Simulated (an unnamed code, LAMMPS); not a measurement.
# Relaxing free surface of aqueous Na+ and formate, 1.1 mol of salt per kg of water, from a frame at 300 K (158 atoms), part 2 of 3

Aim: bring free surface of aqueous Na+ and formate, 1.1 mol of salt per kg of water, from a frame at 300 K (158 atoms) to a nearby minimum of the energy and see what moves.

unnamed code; Kohn-Sham DFT, revPBE+D3(BJ), PAW (set soft_2), plane waves.

The cell: 53 O, 1 C, 103 H and 1 Na. The network of contacts between molecules at the start is that of the classical potential that made the cell. Sampling is at Γ alone, for a cell whose shortest periodic width is 12 Å.

So far. Step 3 (Single point at the start): The r.m.s. force component of 0.60 eV/Å sets the starting point.

## 4. Relaxation

The atoms are relaxed in the fixed cell, aiming at the force tolerance of the input.

Input file input.yaml:

```yaml
crystal:
  lattice:
    - [11.98938, 0.0, 0.0]
    - [0.0, 11.98938, 0.0]
    - [0.0, 0.0, 22.93968]
  atoms:
    [... the 158 atom lines of step 3 ...]
kpoints:
  mp_grid: { grid: [1, 1, 1] }
hamiltonian:
  xc: revpbe
  dispersion: d3bj
scf:
  occupations: { method: gaussian, width: 0.05 }
output:
  forces: true
relax:
  f_tol: 0.03
  max_steps: 200
```

Launch:

```console
dft run input.yaml --threads 4 --pin off --max-ram 8192MiB --backend cpu --events-out ev --progress --plain --runs-dir out
```

Numbers of over 12 decimals in the logs are rounded to 6 here.

The log of the run:

```text
[...]
Crystal: 158 atoms, lattice volume = 3297.470 Å³
Basis set: ecut = 420 eV, 64405 PW (Γ), exchange–correlation on 162×162×320 points (8 copies of the dense FFT grid, shifted against one another)
Bands: 375, of which v1, the nominal top of the filled ones, is band 217 counted from 1 (216 counted from 0)
Symmetry: 1 space group operations
[...]
k-points: 1
[...]
SCF iter   1: F=—  HF=-33556.085562 eV  |F-HF|=—  |Δ(HF+E_count)|=         —  Δρ=2.98e-3  dr2=3.58e-1  ethr=1.77e-3  ⟨swp⟩=6.0  Hψ=1731  notcnv=0  defer=90
[...]
SCF iter   6: F=-33555.888999 eV  HF=-33555.888983 eV  |F-HF|=1.54e-5  |Δ(HF+E_count)|=   9.82e-6  Δρ=3.10e-5  dr2=1.68e-5  ethr=5.18e-9  ⟨swp⟩=3.0  Hψ=1191  notcnv=0
SCF 1 converged in 6 iterations: F = -33555.888999 eV  dr2 = 1.68e-5
[...]
relax step   1: F+E_penalty+E_count = -33555.88899880 eV  Δ(F+E_penalty+E_count) = +0.000e0 eV  max|allowed force component| = 1.934e0 eV/Å  Δτ_max = 0.0000 Å  (6 SCF iters, dr2 threshold 2.25e-5 eV, accepted)
[...]
relax step   2: F+E_penalty+E_count = -33559.95072581 eV  Δ(F+E_penalty+E_count) = -4.062e0 eV  max|allowed force component| = 1.280e0 eV/Å  Δτ_max = 0.1949 Å  (7 SCF iters, dr2 threshold 1.00e-4 eV, accepted)
[...]
relax step   3: F+E_penalty+E_count = -33561.27169849 eV  Δ(F+E_penalty+E_count) = -1.321e0 eV  max|allowed force component| = 2.376e0 eV/Å  Δτ_max = 0.1949 Å  (7 SCF iters, dr2 threshold 1.00e-4 eV, accepted)
relax step   4: F+E_penalty+E_count = -33562.15412616 eV  Δ(F+E_penalty+E_count) = -8.824e-1 eV  max|allowed force component| = 1.397e0 eV/Å  Δτ_max = 0.2000 Å  (7 SCF iters, dr2 threshold 1.00e-4 eV, accepted)
relax step   5: F+E_penalty+E_count = -33562.92912257 eV  Δ(F+E_penalty+E_count) = -7.750e-1 eV  max|allowed force component| = 1.399e0 eV/Å  Δτ_max = 0.1953 Å  (7 SCF iters, dr2 threshold 1.00e-4 eV, accepted)
relax step   6: F+E_penalty+E_count = -33563.39817402 eV  Δ(F+E_penalty+E_count) = -4.691e-1 eV  max|allowed force component| = 1.006e0 eV/Å  Δτ_max = 0.2000 Å  (7 SCF iters, dr2 threshold 1.00e-4 eV, accepted)
relax step   7: F+E_penalty+E_count = -33563.75190816 eV  Δ(F+E_penalty+E_count) = -3.537e-1 eV  max|allowed force component| = 5.302e-1 eV/Å  Δτ_max = 0.1968 Å  (6 SCF iters, dr2 threshold 1.00e-4 eV, accepted)
relax step   8: F+E_penalty+E_count = -33563.98390786 eV  Δ(F+E_penalty+E_count) = -2.320e-1 eV  max|allowed force component| = 4.179e-1 eV/Å  Δτ_max = 0.2000 Å  (6 SCF iters, dr2 threshold 7.81e-5 eV, accepted)
relax step   9: F+E_penalty+E_count = -33564.20282673 eV  Δ(F+E_penalty+E_count) = -2.189e-1 eV  max|allowed force component| = 3.440e-1 eV/Å  Δτ_max = 0.1953 Å  (7 SCF iters, dr2 threshold 4.86e-5 eV, accepted)
relax step  10: F+E_penalty+E_count = -33564.36216021 eV  Δ(F+E_penalty+E_count) = -1.593e-1 eV  max|allowed force component| = 3.580e-1 eV/Å  Δτ_max = 0.1959 Å  (7 SCF iters, dr2 threshold 7.35e-5 eV, accepted)
relax step  11: F+E_penalty+E_count = -33564.47332450 eV  Δ(F+E_penalty+E_count) = -1.112e-1 eV  max|allowed force component| = 7.867e-1 eV/Å  Δτ_max = 0.1958 Å  (6 SCF iters, dr2 threshold 8.68e-5 eV, accepted)
relax step  12: F+E_penalty+E_count = -33564.24021475 eV  Δ(F+E_penalty+E_count) = +2.331e-1 eV  max|allowed force component| = 3.351e0 eV/Å  Δτ_max = 0.1994 Å  (6 SCF iters, dr2 threshold 1.00e-4 eV, rejected (line search))
relax step  13: F+E_penalty+E_count = -33564.52195166 eV  Δ(F+E_penalty+E_count) = -4.863e-2 eV  max|allowed force component| = 7.099e-1 eV/Å  Δτ_max = 0.0997 Å  (9 SCF iters, accepted)
relax step  14: F+E_penalty+E_count = -33564.57654886 eV  Δ(F+E_penalty+E_count) = -5.460e-2 eV  max|allowed force component| = 9.027e-1 eV/Å  Δτ_max = 0.0974 Å  (6 SCF iters, dr2 threshold 1.00e-4 eV, accepted)
relax step  15: F+E_penalty+E_count = -33564.66739789 eV  Δ(F+E_penalty+E_count) = -9.085e-2 eV  max|allowed force component| = 2.106e-1 eV/Å  Δτ_max = 0.1438 Å  (5 SCF iters, dr2 threshold 1.00e-4 eV, accepted)
relax step  16: F+E_penalty+E_count = -33564.74188307 eV  Δ(F+E_penalty+E_count) = -7.449e-2 eV  max|allowed force component| = 2.183e-1 eV/Å  Δτ_max = 0.2000 Å  (7 SCF iters, dr2 threshold 2.77e-6 eV, accepted)
relax step  17: F+E_penalty+E_count = -33564.81005677 eV  Δ(F+E_penalty+E_count) = -6.817e-2 eV  max|allowed force component| = 2.106e-1 eV/Å  Δτ_max = 0.1922 Å  (7 SCF iters, dr2 threshold 2.98e-6 eV, accepted)
relax step  18: F+E_penalty+E_count = -33564.88516462 eV  Δ(F+E_penalty+E_count) = -7.511e-2 eV  max|allowed force component| = 2.428e-1 eV/Å  Δτ_max = 0.1972 Å  (7 SCF iters, dr2 threshold 4.12e-5 eV, accepted)
relax step  19: F+E_penalty+E_count = -33564.94481358 eV  Δ(F+E_penalty+E_count) = -5.965e-2 eV  max|allowed force component| = 2.123e-1 eV/Å  Δτ_max = 0.1954 Å  (7 SCF iters, dr2 threshold 5.49e-5 eV, accepted)
relax step  20: F+E_penalty+E_count = -33564.99207636 eV  Δ(F+E_penalty+E_count) = -4.726e-2 eV  max|allowed force component| = 2.434e-1 eV/Å  Δτ_max = 0.1911 Å  (7 SCF iters, dr2 threshold 3.45e-5 eV, accepted)
[...]
relax step  88: F+E_penalty+E_count = -33565.43747399 eV  Δ(F+E_penalty+E_count) = -3.383e-4 eV  max|allowed force component| = 5.219e-2 eV/Å  Δτ_max = 0.0639 Å  (9 SCF iters, accepted)
[...]
relax step  95: F+E_penalty+E_count = -33565.45582016 eV  Δ(F+E_penalty+E_count) = +5.397e-3 eV  max|allowed force component| = 6.075e-1 eV/Å  Δτ_max = 0.0829 Å  (6 SCF iters, dr2 threshold 2.72e-5 eV, rejected (line search))
relax step  96: F+E_penalty+E_count = -33565.47105790 eV  Δ(F+E_penalty+E_count) = -9.841e-3 eV  max|allowed force component| = 1.326e-1 eV/Å  Δτ_max = 0.0399 Å  (8 SCF iters, accepted)
[...]
relax step 102: F+E_penalty+E_count = -33565.50240891 eV  Δ(F+E_penalty+E_count) = +6.486e-3 eV  max|allowed force component| = 6.293e-1 eV/Å  Δτ_max = 0.0529 Å  (7 SCF iters, dr2 threshold 3.47e-6 eV, rejected (line search))
relax step 103: F+E_penalty+E_count = -33565.51595168 eV  Δ(F+E_penalty+E_count) = -7.057e-3 eV  max|allowed force component| = 8.745e-2 eV/Å  Δτ_max = 0.0264 Å  (8 SCF iters, accepted)
[...]
relax step 106: F+E_penalty+E_count = -33565.54271884 eV  Δ(F+E_penalty+E_count) = -1.597e-2 eV  max|allowed force component| = 2.747e-1 eV/Å  Δτ_max = 0.1954 Å  (7 SCF iters, dr2 threshold 4.41e-6 eV, accepted)
relax step 107: F+E_penalty+E_count = -33565.55593391 eV  Δ(F+E_penalty+E_count) = -1.322e-2 eV  max|allowed force component| = 5.343e-1 eV/Å  Δτ_max = 0.1946 Å  (6 SCF iters, dr2 threshold 7.55e-5 eV, accepted)
relax step 108: F+E_penalty+E_count = -33565.57366075 eV  Δ(F+E_penalty+E_count) = -1.773e-2 eV  max|allowed force component| = 3.101e-1 eV/Å  Δτ_max = 0.0435 Å  (5 SCF iters, dr2 threshold 1.00e-4 eV, accepted)
relax step 109: F+E_penalty+E_count = -33565.57107064 eV  Δ(F+E_penalty+E_count) = +2.590e-3 eV  max|allowed force component| = 2.120e-1 eV/Å  Δτ_max = 0.2000 Å  (6 SCF iters, dr2 threshold 3.24e-5 eV, rejected (line search))
relax step 110: F+E_penalty+E_count = -33565.57920487 eV  Δ(F+E_penalty+E_count) = -5.544e-3 eV  max|allowed force component| = 5.811e-1 eV/Å  Δτ_max = 0.0975 Å  (9 SCF iters, accepted)
relax step 111: F+E_penalty+E_count = -33565.54226387 eV  Δ(F+E_penalty+E_count) = +3.694e-2 eV  max|allowed force component| = 1.301e0 eV/Å  Δτ_max = 0.0984 Å  (5 SCF iters, dr2 threshold 1.00e-4 eV, rejected (line search))
relax step 112: F+E_penalty+E_count = -33565.59170118 eV  Δ(F+E_penalty+E_count) = -1.250e-2 eV  max|allowed force component| = 3.526e-1 eV/Å  Δτ_max = 0.0492 Å  (7 SCF iters, accepted)
relax step 113: F+E_penalty+E_count = -33565.60095774 eV  Δ(F+E_penalty+E_count) = -9.257e-3 eV  max|allowed force component| = 9.864e-2 eV/Å  Δτ_max = 0.0492 Å  (5 SCF iters, dr2 threshold 4.58e-5 eV, accepted)
relax step 114: F+E_penalty+E_count = -33565.60696127 eV  Δ(F+E_penalty+E_count) = -6.004e-3 eV  max|allowed force component| = 9.852e-2 eV/Å  Δτ_max = 0.0731 Å  (8 SCF iters, accepted)
relax step 115: F+E_penalty+E_count = -33565.61552036 eV  Δ(F+E_penalty+E_count) = -8.559e-3 eV  max|allowed force component| = 9.364e-2 eV/Å  Δτ_max = 0.1100 Å  (9 SCF iters, accepted)
relax step 116: F+E_penalty+E_count = -33565.62314242 eV  Δ(F+E_penalty+E_count) = -7.622e-3 eV  max|allowed force component| = 1.590e-1 eV/Å  Δτ_max = 0.1637 Å  (7 SCF iters, dr2 threshold 7.92e-6 eV, accepted)
relax step 117: F+E_penalty+E_count = -33565.62794086 eV  Δ(F+E_penalty+E_count) = -4.798e-3 eV  max|allowed force component| = 1.654e-1 eV/Å  Δτ_max = 0.0637 Å  (5 SCF iters, dr2 threshold 2.28e-5 eV, accepted)
relax step 118: F+E_penalty+E_count = -33565.63200073 eV  Δ(F+E_penalty+E_count) = -4.060e-3 eV  max|allowed force component| = 7.665e-2 eV/Å  Δτ_max = 0.0637 Å  (6 SCF iters, dr2 threshold 2.74e-5 eV, accepted)
relax step 119: F+E_penalty+E_count = -33565.62389898 eV  Δ(F+E_penalty+E_count) = +8.102e-3 eV  max|allowed force component| = 4.830e-1 eV/Å  Δτ_max = 0.1180 Å  (7 SCF iters, dr2 threshold 1.26e-6 eV, rejected (line search))
relax step 120: F+E_penalty+E_count = -33565.63208095 eV  Δ(F+E_penalty+E_count) = -8.023e-5 eV  max|allowed force component| = 9.419e-2 eV/Å  Δτ_max = 0.0590 Å  (8 SCF iters, accepted)
relax step 121: F+E_penalty+E_count = -33565.63441131 eV  Δ(F+E_penalty+E_count) = -2.330e-3 eV  max|allowed force component| = 4.832e-2 eV/Å  Δτ_max = 0.0303 Å  (6 SCF iters, dr2 threshold 1.91e-6 eV, accepted)
[...]
relax step 122: F+E_penalty+E_count = -33565.63477288 eV  Δ(F+E_penalty+E_count) = -3.616e-4 eV  max|allowed force component| = 2.959e-2 eV/Å  Δτ_max = 0.0171 Å  (6 SCF iters, accepted)
SCF converged after 6 iterations
Free energy (F): -33565.634773 eV
[...]
Internal energy: -33565.634773 eV  (E = F + TS)
E sigma→0 (E₀):  -33565.634773 eV
Fermi energy:    -2.203103 eV
[...]
--- Forces (eV/Å), atoms counted from 1 ---
  atom   1  O      0.01088819    -0.00029708    -0.00831768
  atom   2  C      0.01808018    -0.00979219     0.02959510
  atom   3  O     -0.02598979     0.00738561    -0.01120450
  atom   4  H     -0.00463636     0.00309746    -0.00882822
  atom   5  O     -0.00541869     0.00000310     0.00211042
  atom   6  H      0.00357314     0.00032166     0.00135165
  atom   7  H      0.00217888     0.00002419    -0.00289760
  atom   8  O     -0.00598110    -0.00038428    -0.00119598
  atom   9  H      0.00178225     0.00051003     0.00081238
  atom  10  H      0.00193902     0.00049489     0.00039469
  atom  11  O     -0.00123268    -0.00046380     0.00180713
  atom  12  H      0.00170280     0.00029693    -0.00151510
  atom  13  H      0.00045892    -0.00103326     0.00218569
  atom  14  O      0.00081785     0.00026322    -0.00027942
[...]
atom 157  H     -0.00201086     0.00031652     0.00027632
  atom 158  Na    -0.00035920     0.00061804     0.00109783
  max |Σ_I F_I| component: 1.61e-4 eV/Å
--- Relaxed structure (122 steps of the walk, 107 accepted, 0 SCFs on fresh bases) ---
  F+E_penalty+E_count = -33565.63477288 eV   max|allowed force component| = 2.959e-2 eV/Å
  atoms:
    - { symbol: O, position: [0.368174, 0.456222, 0.365005] }
    - { symbol: C, position: [0.454177, 0.423416, 0.338046] }
    - { symbol: O, position: [0.548486, 0.400295, 0.360674] }
    - { symbol: H, position: [0.447077, 0.413061, 0.289962] }
[...]
- { symbol: Na, position: [0.134801, 0.216147, 0.396888] }
```

Run time: 71 min. Hardware: 4 threads of Arm Neoverse N1, shared host; peak memory 3.7 GiB; 4.6 h of CPU time.

Relaxation path (22 of 122):

```
step  energy less that of the first step (eV)  largest force component (eV/Å)
   1                                   0.0000                          1.9343
   7                                  -7.8629                          0.5302
  13                                  -8.6330                          0.7099
  18                                  -8.9962                          0.2428
  24                                  -9.1638                          0.1479
  30                                  -9.1745                          1.3446
  36                                  -9.2795                          0.3496
  41                                  -9.3244                          0.1433
  47                                  -9.3676                          0.2995
  53                                  -9.4298                          0.2116
  59                                  -9.4458                          0.0261
  64                                  -9.4716                          0.1995
  70                                  -9.5196                          0.1025
  76                                  -9.5416                          0.0813
  82                                  -9.5460                          0.0272
  87                                  -9.5481                          0.0372
  93                                  -9.5654                          0.1000
  99                                  -9.6078                          0.4607
 105                                  -9.6378                          0.0878
 110                                  -9.6902                          0.5811
 116                                  -9.7341                          0.1590
 122                                  -9.7458                          0.0296
```

Relaxation steps 12, 21, 30, 38, 46, 54, 56, 65 and 7 more were tried and not accepted.

The atoms that moved most (Å):

| atom | dx | dy | dz | length |
| --- | --- | --- | --- | --- |
| H112 | -2.555 | 2.077 | -0.302 | 3.307 |
| H63 | 2.369 | -0.599 | -0.588 | 2.513 |
| O110 | -1.820 | 1.468 | 0.128 | 2.342 |
| H70 | 1.968 | 0.001 | 1.215 | 2.313 |
| H154 | -0.049 | -1.618 | 1.627 | 2.295 |
| H39 | -1.819 | 1.391 | -0.093 | 2.292 |
| O89 | -0.751 | 1.983 | 0.810 | 2.270 |
| H6 | -1.425 | 1.554 | 0.641 | 2.204 |

The relaxation changed the energy by -61.7 meV/atom, and atoms moved by 1.1 Å r.m.s., 3.3 Å at most.

## 5. Structure statistics after relaxation

Bonds before and after, by the cutoffs listed below:

```csv
pair,bonds before,bonds after,mean before (Å),mean after (Å),spread before (Å),spread after (Å)
H-O,102,102,1.000,0.988,0.000,0.008
H-C,1,1,1.127,1.113,0.000,0.000
O-C,2,2,1.268,1.270,0.020,0.005
O-Na,7,5,2.488,2.424,0.148,0.029
```

Normalised to the volume that the atoms fill. g(r), total and by pair (bins of 0.2 Å):

| r (Å) | total | H-H | H-O | H-C | H-Na | O-O | O-C |
| --- | --- | --- | --- | --- | --- | --- | --- |
| 0.90 | 6.60 | 0.00 | 15.10 | 0.00 | 0.00 | 0.00 | 0.00 |
| 1.10 | 0.56 | 0.00 | 1.17 | 6.40 | 0.00 | 0.00 | 0.00 |
| 1.30 | 0.08 | 0.00 | 0.00 | 0.00 | 0.00 | 0.00 | 19.35 |
| 1.50 | 1.34 | 3.17 | 0.00 | 0.00 | 0.00 | 0.00 | 0.00 |
| 1.70 | 1.00 | 0.12 | 2.17 | 0.00 | 0.00 | 0.00 | 0.00 |
| 1.90 | 0.74 | 0.00 | 1.69 | 0.00 | 0.00 | 0.00 | 0.00 |
| 2.10 | 0.71 | 1.11 | 0.54 | 0.00 | 0.00 | 0.00 | 0.00 |
| 2.30 | 1.17 | 2.57 | 0.08 | 0.00 | 0.00 | 0.12 | 0.00 |
| 2.50 | 0.75 | 1.61 | 0.00 | 3.87 | 0.00 | 0.00 | 0.00 |
| 2.70 | 0.93 | 0.84 | 0.08 | 3.36 | 2.19 | 4.44 | 0.00 |
| 2.90 | 0.93 | 0.69 | 0.72 | 0.00 | 4.84 | 2.51 | 0.00 |
| 3.10 | 1.58 | 0.88 | 2.55 | 0.81 | 2.58 | 0.55 | 0.00 |
| 3.30 | 1.48 | 1.07 | 2.08 | 0.71 | 1.43 | 0.70 | 4.19 |
| 3.50 | 1.27 | 1.14 | 1.53 | 0.69 | 0.67 | 0.77 | 2.50 |
| 3.70 | 1.23 | 1.23 | 1.29 | 0.60 | 1.14 | 0.99 | 3.44 |
| 3.90 | 1.06 | 1.29 | 0.81 | 2.17 | 1.05 | 1.13 | 0.00 |
| 4.10 | 1.15 | 1.18 | 1.03 | 1.93 | 0.50 | 1.46 | 0.00 |
| 4.30 | 1.12 | 1.19 | 0.99 | 1.73 | 0.44 | 1.40 | 0.86 |
| 4.50 | 1.09 | 1.18 | 0.96 | 0.79 | 1.23 | 1.27 | 1.56 |
| 4.70 | 1.05 | 1.10 | 1.04 | 0.00 | 1.49 | 0.94 | 0.72 |
| 4.90 | 1.02 | 1.01 | 1.00 | 0.69 | 2.37 | 1.16 | 0.00 |
| 5.10 | 1.03 | 0.94 | 1.11 | 0.94 | 2.47 | 0.96 | 0.62 |
| 5.30 | 1.03 | 0.99 | 1.11 | 1.72 | 1.45 | 0.76 | 1.73 |
| 5.50 | 0.93 | 0.92 | 1.00 | 0.53 | 0.81 | 0.72 | 0.53 |
| 5.70 | 1.05 | 1.04 | 1.08 | 1.26 | 0.74 | 0.95 | 1.43 |
| 5.90 | 0.94 | 0.97 | 0.90 | 0.69 | 0.23 | 1.06 | 0.92 |
| 6.10 | 0.93 | 0.95 | 0.93 | 0.44 | 0.44 | 0.97 | 0.43 |
| 6.30 | 0.99 | 1.01 | 0.91 | 1.62 | 0.82 | 1.15 | 1.98 |

Bonds by pair of elements; cutoffs follow the first minimum of g(r), held within bounds set by covalent radii, and pairs that aren't listed don't count as bonded:

```
pair A-B  cutoff (Å)  bonds  mean length (Å)  spread (Å)  shortest (Å)  B about A  A about B
     H-O        1.21    102            0.988       0.008         0.969       0.99       1.93
     H-C        1.34      1             1.11           0          1.11       0.01          1
     O-C        1.68      2             1.27       0.005          1.26      0.038          2
    O-Na        2.88      5             2.42       0.029          2.39      0.094          5
```

How many atoms have how many bonded neighbours:

```csv
element,mean,1,2,3,5
C,3,0,0,1,0
H,1,103,0,0,0
Na,5,0,0,0,1
O,2.06,2,46,5,0
```

Bond angles, per cent of each kind in bins of 5°:

```csv
angle (°),H-O-H,O-Na-O,H-O-Na
80–85,0.0,30.0,0.0
85–90,0.0,0.0,0.0
90–95,0.0,10.0,0.0
95–100,0.0,10.0,10.0
100–105,60.8,20.0,30.0
105–110,39.2,0.0,20.0
110–115,0.0,0.0,10.0
115–120,0.0,0.0,10.0
120–125,0.0,10.0,10.0
125–130,0.0,0.0,0.0
130–135,0.0,0.0,10.0
135–140,0.0,0.0,0.0
140–145,0.0,10.0,0.0
145–150,0.0,0.0,0.0
150–155,0.0,10.0,0.0
```

Bond angles (no mean is given where the spread exceeds 20°):

| angle | count | mean (°) | spread (°) |
| --- | --- | --- | --- |
| H-O-H | 51 | 104 | 1.9 |
| O-Na-O | 10 | - | - |
| H-O-Na | 10 | 111 | 10.5 |
| H-C-O | 2 | 117 | 0.3 |
| O-C-O | 1 | 126 | 0 |

Hydrogen bonds between water molecules (O–O under 3.5 Å, H–O···O angle under 30°):

```
hydrogen bonds to other water  molecules
                            0          0
                            1          2
                            2          4
                            3         12
                            4         31
                            5          2
```

First shells of the ions:

```
ion  count                 shell  mean number
 Na      1  water O within 3.1 A            5
```

Bond length by coordination (bonds to H left out):

```csv
element,coordination,atoms,mean bond length (Å)
O,1,2,1.27
O,3,5,2.42
```

Counting bonds as in the table, all C atoms have 3, all H atoms have 1, all Na atoms have 5 and 87 % of O atoms have 2 bonded neighbours. The H-O-H angle averages 104° with a spread of 1.9°. The 51 water molecules hold 3.53 hydrogen bonds each to other water on average, with a mean O–O distance of 2.81 Å. Ion shells in this frame: Na 5.0 (water O within 3.1 Å).

[end of part 2 of 3]

[Logs are printed without paths, hosts, clocks, repeated set-up lines and the standing remarks that a program may print on its own settings, such as how far it seeks lower states.]

[Hosts, paths, dates, database ids (printed as entryN), source tags and the programs' standing remarks are cut or masked in the printed files.]
